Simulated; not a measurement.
# What other settings do to the phonons of MoSeS monolayer, Janus

Aim: a phonon run on MoSeS monolayer, Janus at the usual settings, then tests of other inputs against it.

Program: an electronic-structure code. Level of theory: DFT PBEsol, scalar-relativistic, plane waves, PAW; PAW set soft_1. Results are calculated unless marked as measured.

## Step 1: The structure

The cell holds 3 atoms: 1 Mo, 1 S and 1 Se. Cell: a = 3.203 Å, b = 3.203 Å, c = 30.400 Å, α = 90.0°, β = 90.0°, γ = 120.0°. It derives from MoSeS. Vacuum lies along c.

## Step 2: Modes at Γ

The cell comes from relaxations at this level that are not shown. The zone centre comes first: it holds the modes that light can see, as far as symmetry allows. The response to a homogeneous field gives the Born charges and the dielectric tensor, and its change with displacement the Raman tensors.

Contents of input.yaml:

```yaml
crystal:
  lattice:
    - [3.2031080927, 0.0, 0.0]
    - [-1.6015540463, 2.7739729793, 0.0]
    - [0.0, 0.0, 30.4]
  atoms:
    - { symbol: Mo, position: [0.3333333333, 0.6666666667, 0.3297455868] }
    - { symbol: S, position: [0.6666666667, 0.3333333333, 0.3798939077] }
    - { symbol: Se, position: [0.6666666667, 0.3333333333, 0.2739131371] }
  periodic: [true, true, false]
kpoints:
  mp_grid: { grid: [12, 12, 1] }
hamiltonian:
  xc: pbesol
  pseudopotentials: { kind: paw, paw: { folder: soft_1 }, xc_functional: pbe }
scf:
  occupations: { method: fixed }
output:
  eigenvalues: true
phonons:
  method: dfpt
  dielectric: true
  raman: true
```

Launch:

```
dft run input.yaml --threads 8 --pin off --max-ram 16384MiB --backend cpu --events-out ev --progress --plain --runs-dir out
```

Numbers of over 12 decimals in the logs are rounded to 6 here.

The program printed:

```text
Warning: phonons.dielectric: true without phonons.rigid_motions: the static dielectric tensor ε⁰ will be withheld (ε∞, Z* and the rows of modes are given); for a crystal or a slab, whose only rigid motions are the translations, set phonons.rigid_motions: translations
Engine: dft, aarch64-unknown-linux-gnu
Pseudopotentials: kind: paw
Pseudopotential: Mo, paw, valence charge 14, recommended cutoff 420 eV (normal), soft_1/Mo.paw
Pseudopotential: S, paw, valence charge 6, recommended cutoff 420 eV (normal), soft_1/S.paw
Pseudopotential: Se, paw, valence charge 16, recommended cutoff 420 eV (normal), soft_1/Se.paw
Functional definition: PBEsol
  exchange = pbesol_x
  correlation = pbesol_c
Crystal: 3 atoms, lattice volume = 270.114 Å³
Basis set: ecut = 420 eV, 5333 PW (Γ), exchange–correlation on 48×48×432 points (8 copies of the dense FFT grid, shifted against one another)
Bands: 22, of which v1, the nominal top of the filled ones, is band 18 counted from 1 (17 counted from 0)
Symmetry: 6 space group operations
k-points: 43 of 144 (irreducible under 2 space group operations, time reversal used)
Non-local potential: Mo, projectors of the file, l = 0: 3, l = 1: 2, l = 2: 2, l = 3: 1
Non-local potential: S, projectors of the file, l = 0: 2, l = 1: 2, l = 2: 1
Non-local potential: Se, projectors of the file, l = 0: 2, l = 1: 2, l = 2: 3, l = 3: 1
PAW form: soft (Blöchl's): semilocal exchange-correlation on the pseudo side does not see the compensation charge
PAW frozen core: Mo, regenerated for the run's functional, and the local potential with it (the file was generated under x = pbe(κ = 0.804, μ = 0.219515), c = pbe(β = 0.066725))
PAW frozen core: S, regenerated for the run's functional, and the local potential with it (the file was generated under x = pbe(κ = 0.804, μ = 0.219515), c = pbe(β = 0.066725))
PAW frozen core: Se, regenerated for the run's functional, and the local potential with it (the file was generated under x = pbe(κ = 0.804, μ = 0.219515), c = pbe(β = 0.066725))
PAW one-centre angular grid: Mo, 590 points (default); XC on 64 Gauss nodes
PAW one-centre angular grid: S, 110 points (default); XC on 64 Gauss nodes
PAW one-centre angular grid: Se, 590 points (default); XC on 64 Gauss nodes
Initial density: superposition of atomic densities (neutral atoms: chi_scale 0, normalization atom)
Initial wavefunctions: pseudopotential atomic-orbital guess
Functional: x = pbesol(κ = 0.804, μ = 0.123457), c = pbesol(β = 0.046)
SCF iter   1: F=—  HF=-11210.337870 eV  |F-HF|=—  |Δ(HF+E_count)|=         —  Δρ=3.56e-2  dr2=5.09e0  ethr=3.10e-3  ⟨swp⟩=7.3  Hψ=5463  notcnv=0  defer=69
preconditioner: auto → Resta (q_TF=auto, 1.950 Å⁻¹)  ε∞=2.2  [insulator: Δε(μ)=1.737 eV  Ē_g=8.741 eV  n_scr=18 (ndim 8)  ℏωp=9.6 eV  f_vac=0.763  ε∞_Penn≈2.2  vacuum switching on, ρ_ref=5.5e-3 e/Å³]
SCF iter   2: F=—  HF=-11209.819354 eV  |F-HF|=—  |Δ(HF+E_count)|=   5.19e-1  Δρ=2.52e-2  dr2=5.55e0  ethr=3.10e-3  ⟨swp⟩=4.7  Hψ=2980  notcnv=0  defer=74
SCF iter   3: F=—  HF=-11209.149262 eV  |F-HF|=—  |Δ(HF+E_count)|=   6.70e-1  Δρ=1.05e-2  dr2=2.97e-1  ethr=3.10e-3  ⟨swp⟩=5.0  Hψ=2412  notcnv=0  defer=81
SCF iter   4: F=—  HF=-11209.085433 eV  |F-HF|=—  |Δ(HF+E_count)|=   6.38e-2  Δρ=2.66e-3  dr2=1.30e-2  ethr=8.25e-4  ⟨swp⟩=3.2  Hψ=1882  notcnv=0  defer=80
SCF iter   5: F=—  HF=-11209.085049 eV  |F-HF|=—  |Δ(HF+E_count)|=   3.84e-4  Δρ=5.86e-4  dr2=3.33e-3  ethr=3.60e-5  ⟨swp⟩=3.3  Hψ=2109  notcnv=0  defer=86
SCF iter   6: F=—  HF=-11209.085414 eV  |F-HF|=—  |Δ(HF+E_count)|=   3.65e-4  Δρ=4.40e-4  dr2=5.88e-3  ethr=9.24e-6  ⟨swp⟩=4.6  Hψ=1857  notcnv=0  defer=86
SCF iter   7: F=—  HF=-11209.084984 eV  |F-HF|=—  |Δ(HF+E_count)|=   4.31e-4  Δρ=1.22e-4  dr2=1.12e-4  ethr=9.24e-6  ⟨swp⟩=3.0  Hψ=1341  notcnv=0  defer=86
SCF iter   8: F=—  HF=-11209.085004 eV  |F-HF|=—  |Δ(HF+E_count)|=   2.04e-5  Δρ=4.24e-5  dr2=4.44e-6  ethr=3.10e-7  ⟨swp⟩=3.5  Hψ=1797  notcnv=0  defer=86
SCF iter   9: F=—  HF=-11209.085008 eV  |F-HF|=—  |Δ(HF+E_count)|=   3.44e-6  Δρ=7.18e-6  dr2=1.99e-7  ethr=1.23e-8  ⟨swp⟩=3.6  Hψ=2074  notcnv=0  defer=85
SCF iter  10: F=—  HF=-11209.085000 eV  |F-HF|=—  |Δ(HF+E_count)|=   7.72e-6  Δρ=2.37e-6  dr2=1.43e-8  ethr=5.52e-10  ⟨swp⟩=3.9  Hψ=2258  notcnv=0  defer=82
[...]
SCF iter  12: F=—  HF=-11209.085000 eV  |F-HF|=—  |Δ(HF+E_count)|=   4.00e-9  Δρ=5.62e-7  dr2=2.40e-9  ethr=8.30e-12  ⟨swp⟩=3.2  Hψ=1988  notcnv=0  defer=82
SCF iter  13: F=-11209.085000 eV  HF=-11209.085000 eV  |F-HF|=8.59e-10  |Δ(HF+E_count)|=  8.40e-10  Δρ=1.23e-7  dr2=4.87e-11  ethr=1.00e-12  ⟨swp⟩=19.5  Hψ=10559  notcnv=0
SCF 1 converged in 13 iterations: F = -11209.085000 eV  dr2 = 4.87e-11
  greatest PAW one-centre occupation: 1.000 electrons in one spin orbital (limit 2), on the Se atom at site 2 (counted from 0), in its partial waves of l = 2
DFPT response loops at Γ: preconditioner auto → none (the input reference at scf.mixing.eps_inf says where Resta's filter doesn't serve); β = 0.50; Broyden in place of MSR1
── the response to a field inside a basis, on 18×18×2 k-points: an SCF that follows is theirs, and a resumed run solves both again ──
Bands: 19, of which v1, the nominal top of the filled ones, is band 18 counted from 1 (17 counted from 0)
k-points: 171
Initial density: handed on by an earlier stage of this run
Initial wavefunctions: pseudopotential atomic-orbital guess (no wavefunctions were taken with the density)
Eigensolver: Dense (171 Hₖ)
SCF iter   1: F=—  HF=-11209.076834 eV  |F-HF|=—  |Δ(HF+E_count)|=         —  Δρ=8.24e-5  dr2=3.92e-6  ethr=1.00e-1
preconditioner: auto → Resta (q_TF=auto, 1.950 Å⁻¹)  ε∞=2.8  [insulator: Δε(μ)=1.730 eV  Ē_g=7.087 eV  n_scr=18 (ndim 8)  ℏωp=9.6 eV  f_vac=0.769  ε∞_Penn≈2.8  vacuum switching on, ρ_ref=3.6e-3 e/Å³]
SCF iter   2: F=—  HF=-11209.076836 eV  |F-HF|=—  |Δ(HF+E_count)|=   1.95e-6  Δρ=4.29e-5  dr2=1.15e-6  ethr=1.09e-8
SCF iter   3: F=—  HF=-11209.076837 eV  |F-HF|=—  |Δ(HF+E_count)|=   9.52e-7  Δρ=7.65e-6  dr2=1.25e-6  ethr=3.19e-9
SCF iter   4: F=—  HF=-11209.076836 eV  |F-HF|=—  |Δ(HF+E_count)|=   1.08e-7  Δρ=2.95e-6  dr2=1.17e-7  ethr=3.19e-9
SCF iter   5: F=—  HF=-11209.076836 eV  |F-HF|=—  |Δ(HF+E_count)|=   2.04e-9  Δρ=1.28e-6  dr2=6.85e-9  ethr=3.26e-10
SCF iter   6: F=—  HF=-11209.076836 eV  |F-HF|=—  |Δ(HF+E_count)|=   1.27e-9  Δρ=6.35e-7  dr2=2.36e-9  ethr=1.90e-11
SCF iter   7: F=—  HF=-11209.076836 eV  |F-HF|=—  |Δ(HF+E_count)|=  3.29e-10  Δρ=2.38e-7  dr2=3.10e-10  ethr=6.56e-12
SCF iter   8: F=-11209.076836 eV  HF=-11209.076836 eV  |F-HF|=4.91e-11  |Δ(HF+E_count)|=  9.82e-11  Δρ=5.43e-8  dr2=1.76e-11  ethr=1.00e-12
SCF 1 converged in 8 iterations: F = -11209.076836 eV  dr2 = 1.76e-11
DFPT response loops at Γ: mixed as the last ones told, above
DFPT response loops at Γ: mixed as the last ones told, above
SCF converged after 13 iterations
Free energy (F): -11209.085000 eV
Harris-Foulkes:  -11209.085000 eV  (|F-HF|=8.59e-10)
Internal energy: -11209.085000 eV  (E = F + TS)
E sigma→0 (E₀):  -11209.085000 eV
Fermi energy:    -5.682106 eV
--- Per-component energies (eV) ---
  E_band       = -1098.601497
  E_kinetic    = 640.079317
  E_local      = -84400.905398  (includes V_loc(G=0)·N_el)
  E_nonlocal   = -167.956021
  E_hartree    = 41791.345611
  E_xc         = -348.509540
  E_vxc        = -393.043798  (∫ρ·V_xc dr)
  E_paw        = -5832.741138  (= ΣΔE_a)
  E_vpaw       = -359.466238  (= ΣTr[D̂ρ^β])
  E_aug_tail   = -0.000322  (compensation charges beyond the density's cutoff)
  E_ewald      = 37108.322790
  E_core_change = 1.279701  (= ΣΔE_core)
  E_smearing   = -0.000000  (= −TS)
  E_closure    = -0.000000  (closes the sum)
  Σ components = -11209.085000   (vs F -11209.085000, Δ=0.00e0)
--- Band table (eV; the first three rows and the last of 43) ---
  k-point 0: bands = [... 14 lower, -7.6710, -6.8370, -6.8370, -5.7537, -2.7259, -2.7259, -2.3634, -2.3634]
  k-point 1: bands = [... 14 lower, -7.8790, -6.9794, -6.7582, -5.7783, -2.9218, -2.7844, -2.6290, -2.4370]
  k-point 2: bands = [... 14 lower, -7.9093, -7.2193, -6.8087, -5.9646, -3.4825, -3.0086, -2.8858, -2.1378]
  k-point 42: bands = [... 14 lower, -8.9255, -8.5902, -7.3184, -6.1172, -3.6222, -2.9376, -2.6459, -1.1525]
--- Phonons (Γ-DFPT): 6 representative perturbations + reference, on 43 of 144 k-points (Σ response iterations 28) ---
  k mesh reduced under 2 symmetry operations, with k and −k counted as one. Each operation leaves every solved perturbation unchanged. A smaller set is not considered because the run solves the response to a homogeneous field
  ASR residual: 8.067e-5 → 0.000e0 eV/Å²; symmetrization residual: 9.157e-6 eV/Å²
  ASR residual per site (eV/Å²): 8.07e-5 6.71e-5 7.49e-5
  Γ frequencies (cm⁻¹): 0.00 0.00 0.00 207.01 207.01 291.04 354.79 354.79 442.09
  ε∞ (high-frequency dielectric tensor):
        4.045355     0.000000     0.000000
       -0.000000     4.045355    -0.000000
        0.000000    -0.000000     1.175618
  α∞ (the layer's polarisability for a field applied outside it; Å, Gaussian; ε∞ is over the cell's 30.400 Å):
        7.367186     0.000000     0.000000
       -0.000000     7.367186    -0.000000
        0.000000    -0.000000     0.424846
  ε⁰ (static dielectric tensor): not given — the deck does not say what the cell's rigid motions are, and on a molecule in a box or a wire the rigid rotations would enter the sum over the modes at Γ. For a crystal or a slab, whose only rigid motions are the translations, set phonons.rigid_motions: translations.
  Born effective charges Z* (e; rows j = field, columns β = displacement):
    site 0:
        -1.52374   -0.00000    0.00000
        -0.00000   -1.52374   -0.00000
         0.00000   -0.00000   -0.08910
    site 1:
         0.50169    0.00000   -0.00000
         0.00000    0.50169    0.00000
        -0.00000    0.00000    0.03918
    site 2:
         1.02205    0.00000    0.00000
         0.00000    1.02205   -0.00000
         0.00000   -0.00000    0.04992
  Z* charge neutrality: 1.520e-3 e pre-enforcement
  solved inside a basis spanned on kpoints, on 18×18×2 k-points transformed towards the longest dipole: ε∞ is read to err by 1.6e-2, Z* by 1.7e-2 e (field_mesh: kpoints solves on kpoints); Z* is corrected for what the basis lacks
  Raman tensors (in the event stream and the table raman_tensors.tsv): an entry may err by 2.2e-1 Å², one of the second-order susceptibility by 5.8e-2 pm/V (basis, points and sum rule); their sum over the sites missed zero by 5.201e-4 Å² ahead of its enforcement
  optical modes at Γ without the LO–TO term, one row a degenerate level:
      ω (cm⁻¹)  modes    IR ((D/Å)²/amu)  static Raman (Å⁴/amu)  depolarisation
        207.01      2             0.4715                 2.5045           0.750
        291.04      1             0.0007               245.0717           0.113
        354.79      2             1.6176               212.1976           0.750
        442.09      1             0.0031                36.6028           0.145
```

It took 7.1 min on 8 threads of Arm Neoverse V1, shared host; peak memory 4.4 GiB; 54 min of CPU time.

This step gave:

* gap on the k-mesh: 1.701 eV
* sum-rule residual before enforcement: 8.07e-5 eV/Å²
* miss of the charge sum rule: 0.001520 e
* estimated error of the dielectric tensor: 0.01583
* estimated error of the Born charges: 0.01728 e
* point group: 3m
* area per atom: 2.962 Å²
* highest optical mode at the zone centre (no LO-TO term): 442.1 cm⁻¹
* lowest optical zone-centre mode: 207.0 cm⁻¹
* largest Born charge (third of the trace): -1.046 e

Without the LO-TO term. Patterns of degenerate modes are one choice out of their space. Modes at Γ, with each element's share of the kinetic energy:

```
mode  frequency (cm⁻¹)  symmetry  Mo %  S %  Se %
   1               0.0  acoustic    46   15    38
   2               0.0  acoustic    46   15    38
   3               0.0  acoustic    46   15    38
   4             207.0         E    15   27    58
   5             207.0         E    15   27    58
   6             291.0        A1    20   20    60
   7             354.8         E    39   57     4
   8             354.8         E    39   57     4
   9             442.1        A1    34   65     2
```

Displacements in mode 4 (207.0 cm⁻¹), the largest set to 1:
```
Mo1 -0.01 -0.43  0.00
S2  -0.01 -1.00  0.00
Se3  0.01  0.92  0.00
```

Displacements in mode 6 (291.0 cm⁻¹), the largest set to 1:
```
Mo1  0.00  0.00 -0.52
S2   0.00  0.00 -0.90
Se3  0.00  0.00  1.00
```

Before it was imposed, the acoustic sum rule was missed by 8.1e-5 eV/Å² and the charge sum rule by 0.0015 e. Small misses are needed for a sound result but don't prove that mesh and cutoff are converged. The lowest optical mode is real, 207 cm⁻¹.

## Step 3: The dispersion

Stability and thermal properties need the whole zone. Linear response on a 6×6×1 q mesh gives force constants as far as a supercell of that size would, and the tensors from the zone-centre run are typed in so that the long-range dipole term is interpolated apart.

input.yaml, the sections that differ from step 2:

```yaml
phonons:
  method: dfpt
  qmesh: [6, 6, 1]
  temperatures: { t_max: 1000, t_step: 50 }
  qpath:
    path:
      - [0.0, 0.0, 0.0]
      - [0.5, 0.0, 0.0]
      - [0.33333333, 0.33333333, 0.0]
      - [0.0, 0.0, 0.0]
    npoints: 10
  isolated: true
  non_analytic_term:
    high_frequency_dielectric_tensor: [[4.0454, 0.0, 0.0], [0.0, 4.0454, 0.0], [0.0, 0.0, 1.1756]]
    born_effective_charges:
      - { species: Mo, tensor: [[-1.5237, 0.0, 0.0], [0.0, -1.5237, 0.0], [0.0, 0.0, -0.0891]] }
      - { species: S, tensor: [[0.5017, 0.0, 0.0], [0.0, 0.5017, 0.0], [0.0, 0.0, 0.0392]] }
      - { species: Se, tensor: [[1.0221, 0.0, 0.0], [0.0, 1.0221, 0.0], [0.0, 0.0, 0.0499]] }
    source: "zone-centre run at this cell"
# crystal, kpoints, hamiltonian, scf, output: as in step 2
```

The program printed:

```text
Warning: phonons: the dynamical matrix that this run interpolates holds no multipole term above the dipole-dipole one, and a site of this crystal is no centre of inversion, so its interpolated transverse optical and acoustic branches and sound speeds can stay off near Gamma, and the density of states and the thermodynamics with them. What a run solves at a wave vector of phonons.qpoints, Gamma apart, where the deck admits one, is free of this, and under fd what a larger phonons.supercell samples
[...]
Crystal: 3 atoms, lattice volume = 270.114 Å³
Basis set: ecut = 420 eV, 5333 PW (Γ), exchange–correlation on 48×48×432 points (8 copies of the dense FFT grid, shifted against one another)
Bands: 22, of which v1, the nominal top of the filled ones, is band 18 counted from 1 (17 counted from 0)
Symmetry: 6 space group operations
k-points: 19 of 144 (time reversal used)
[...]
SCF iter   1: F=—  HF=-11210.338979 eV  |F-HF|=—  |Δ(HF+E_count)|=         —  Δρ=3.56e-2  dr2=5.10e0  ethr=3.10e-3  ⟨swp⟩=7.5  Hψ=2454  notcnv=0  defer=30
[...]
SCF iter  16: F=-11209.085000 eV  HF=-11209.085000 eV  |F-HF|=5.09e-11  |Δ(HF+E_count)|=  5.64e-11  Δρ=1.56e-8  dr2=7.16e-13  ethr=1.00e-12  ⟨swp⟩=17.6  Hψ=3702  notcnv=0
SCF 1 converged in 16 iterations: F = -11209.085000 eV  dr2 = 7.16e-13
[...]
NSCF: frozen V_eff on 19 k-points
[...]
DFPT response loops at q = (0, 0, 0) (fractional): preconditioner auto → none (the input reference at scf.mixing.eps_inf says where Resta's filter doesn't serve); β = 0.50; Broyden in place of MSR1
[...]
SCF converged after 16 iterations
Free energy (F): -11209.085000 eV
[...]
Internal energy: -11209.085000 eV  (E = F + TS)
E sigma→0 (E₀):  -11209.085000 eV
Fermi energy:    -5.682096 eV
[...]
--- Band table (eV; the first three rows and the last of 19) ---
  k-point 0: bands = [... 14 lower, -7.6710, -6.8370, -6.8370, -5.7536, -2.7259, -2.7259, -2.3634, -2.3634]
  k-point 1: bands = [... 14 lower, -7.8790, -6.9794, -6.7582, -5.7783, -2.9217, -2.7844, -2.6290, -2.4370]
  k-point 2: bands = [... 14 lower, -7.9093, -7.2193, -6.8087, -5.9645, -3.4825, -3.0086, -2.8858, -2.1378]
  k-point 18: bands = [... 14 lower, -9.1592, -8.6497, -7.8154, -5.6821, -3.9806, -2.8377, -2.1956, -0.8111]
--- Phonons (Γ-DFPT): 6 representative perturbations + reference (Σ response iterations 31) ---
  ASR residual: 2.198e-5 → 0.000e0 eV/Å²; symmetrization residual: 8.107e-6 eV/Å²
  ASR residual per site (eV/Å²): 1.87e-5 3.73e-6 2.20e-5
  Γ frequencies (cm⁻¹): 0.00 0.00 0.00 207.01 207.01 291.04 354.79 354.79 442.09
--- Phonons (arbitrary-q DFPT): 7 irreducible q on the 6×6×1 mesh ---
  q = [0.0000, 0.0000, 0.0000] (star 1, of the zone-centre solve; hermiticity 5.57e-7, symmetrization 2.99e-11): -0.00 0.00 0.00 207.01 207.01 291.04 354.79 354.79 442.09
  q = [0.0000, 0.1667, 0.0000] (star 6, 9 solved perturbations on 78 of 144 k-point pairs; hermiticity 8.64e-7, symmetrization 5.64e-10): 39.71 68.11 108.00 213.84 228.46 282.36 353.18 359.12 423.36
[...]
q = [0.1667, 0.1667, 0.0000] (star 6, 6 solved perturbations in 666 linear systems a pass and spin channel, the states on 144 of 144 k-point pairs; hermiticity 5.23e-7, symmetrization 2.36e-10): 89.24 116.54 152.29 227.67 244.06 273.20 350.23 359.55 397.34
[...]
sum rule: each row above includes the acoustic sum rule's correction from the zone centre's row sums; it moved no ω² by more than (0.28 cm⁻¹)²
  mesh force constants: q→R imaginary residual 8.04e-19; ASR residual 2.198e-5 → 0.000e0 eV/Å²; symmetrization residual 1.421e-14 eV/Å²
  interpolated dispersion: 31 rows × 9 modes
  density of states and harmonic sums: on the 24×24×1 q-mesh, interpolated from the force constants of a 6×6×1 supercell (with the dipole–dipole term of supplied tensors)
  largest difference from the sums on the solved wave vectors: F 2.70e-2 eV, S 3.38e-5 and C_V 6.73e-6 eV/K
  zero-point energy: 0.137940 eV/cell   skipped modes (ω ≤ 0): 3   left out of the sums: 5.79e-4 of the cell's modes: C_V's classical limit lies that fraction below 3 k_B per atom; for a crystal, a wire or a layer, F and S can be off by more, and a phonons.interpolated_qmesh denser along its periods is the remedy for the sampling
```

It took 7.1 min on 8 threads; peak memory 2.4 GiB.

Numbers from this step:

```
sum-rule residual before enforcement                       : 2.20e-5 eV/Å²
lowest frequency on the path                               : 0 cm⁻¹
highest frequency on the path or at a solved wavevector    : 442.1 cm⁻¹
mean frequency                                             : 247.3 cm⁻¹
lowest mode on the q mesh (acoustic modes at Γ apart)      : 39.71 cm⁻¹
zero-point energy per atom                                 : 45.98 meV
heat capacity at 300 K                                     : 21.88 J/(mol atoms K)
vibrational entropy at 300 K                               : 25.35 J/(mol atoms K)
edges of the widest gap between branches, on path and mesh : 291, 342.2 cm⁻¹
```

Frequencies (cm⁻¹) solved at each irreducible wavevector; negative means imaginary. Frequencies by wavevector, by row:

```
q in reciprocal lattice units  star  mode 1  mode 2  mode 3  mode 4  mode 5  mode 6  mode 7  mode 8  mode 9
                        0 0 0     1       0       0       0     207     207     291   354.8   354.8   442.1
                   0 0.1667 0     6    39.7    68.1     108   213.8   228.5   282.4   353.2   359.1   423.4
                   0 0.3333 0     6   109.6   111.8     172   226.3   246.5     277   346.3   358.1   391.8
                     0 -0.5 0     3   124.6   146.8   183.2   232.3   246.4   281.2   342.2   354.1   381.7
              0.1667 0.1667 0     6    89.2   116.5   152.3   227.7   244.1   273.2   350.2   359.6   397.3
              0.1667 0.3333 0    12   135.4   146.5   171.5   237.8   251.5   273.2   349.2   355.5   374.6
              0.3333 0.3333 0     2   148.7   149.9     178   238.7   256.4   273.5   354.3   357.1   358.7
```

Symmetry leaves 7 wavevectors to solve. The lowest mode among them, the acoustic zeros apart, lies at q = (0, 0.167, 0) and is real, 39.7 cm⁻¹.

(Continued in part 2 of 2.)

[Logs are printed without paths, hosts, clocks, repeated set-up lines and the standing remarks that a program may print on its own settings, such as how far it seeks lower states.]

[Hosts, paths, dates, database ids (printed as entryN), source tags and the programs' standing remarks are cut or masked in the printed files.]
